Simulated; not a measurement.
# The potential step between two gates: 1T-ZrS2 under 1T-TiSeTe, AC

Two oppositely charged gates put a neutral stack in a displacement field D. The voltage between them is D/ε₀ times an electrical distance, shorter than the real one because the stack screens.

Set-up. Plane waves with PAW datasets (the program's set soft_2), PBE-D3(BJ); isolated slab, charged sheets 4.5 Å from the outer atoms behind model barriers, atoms held. Voltages count from the uncharged case.

| run | D/ε₀ (V/nm) | step in an electron's potential, upper less lower gate (eV) |
| --- | --- | --- |
| run 1 | −1.810 | −1.314 |
| run 2 | 0.000 | 0.000 |
| run 3 | 0.905 | 0.652 |
| run 4 | 1.810 | 1.302 |
| run 5 | 2.714 | 1.951 |
| run 6 | 3.619 | ? |

**Question.** What value belongs in the row marked “?”, and how far can the other rows tell?

A least-squares line through the 5 rows shown has slope 0.7217 and intercept −0.0042; no row lies more than 0.004 eV off it. The size of the slope, 0.722 nm, is the electrical distance; the sheets are 1.883 nm apart, and screening reaches beyond the outer atoms. At 3.619 it gives 0.7217 × 3.619 + (−0.0042) = 2.608 eV, beyond the rows fitted. Rounding and scatter of the rows alone allow about ±0.005 eV there.

The run itself gives 2.599 eV: a miss of −0.009 eV, or 0.3 % of the value. Screening stays linear to within 1 % over this range.

Caveats: The gates are model sheets, not atoms. Spin-orbit coupling is left out, which changes the bands of elements this heavy.

Wall times in the study that this comes from, which may hold more runs than are used here (PBE-D3(BJ), ZrTiTeSeS2, 6 atoms, cutoff 420 eV), all on 4 threads of Arm Neoverse V1, shared host:

| run | k-mesh | runs | wall time |
| --- | --- | --- | --- |
| cell relaxation | 12×12×1 | 1 | 93 s |
| SCF, bands and DOS | 24×24×1 | 3 | 83 to 94 s each |
| SCF and bands | 24×24×1 | 3 | 87 to 89 s each |
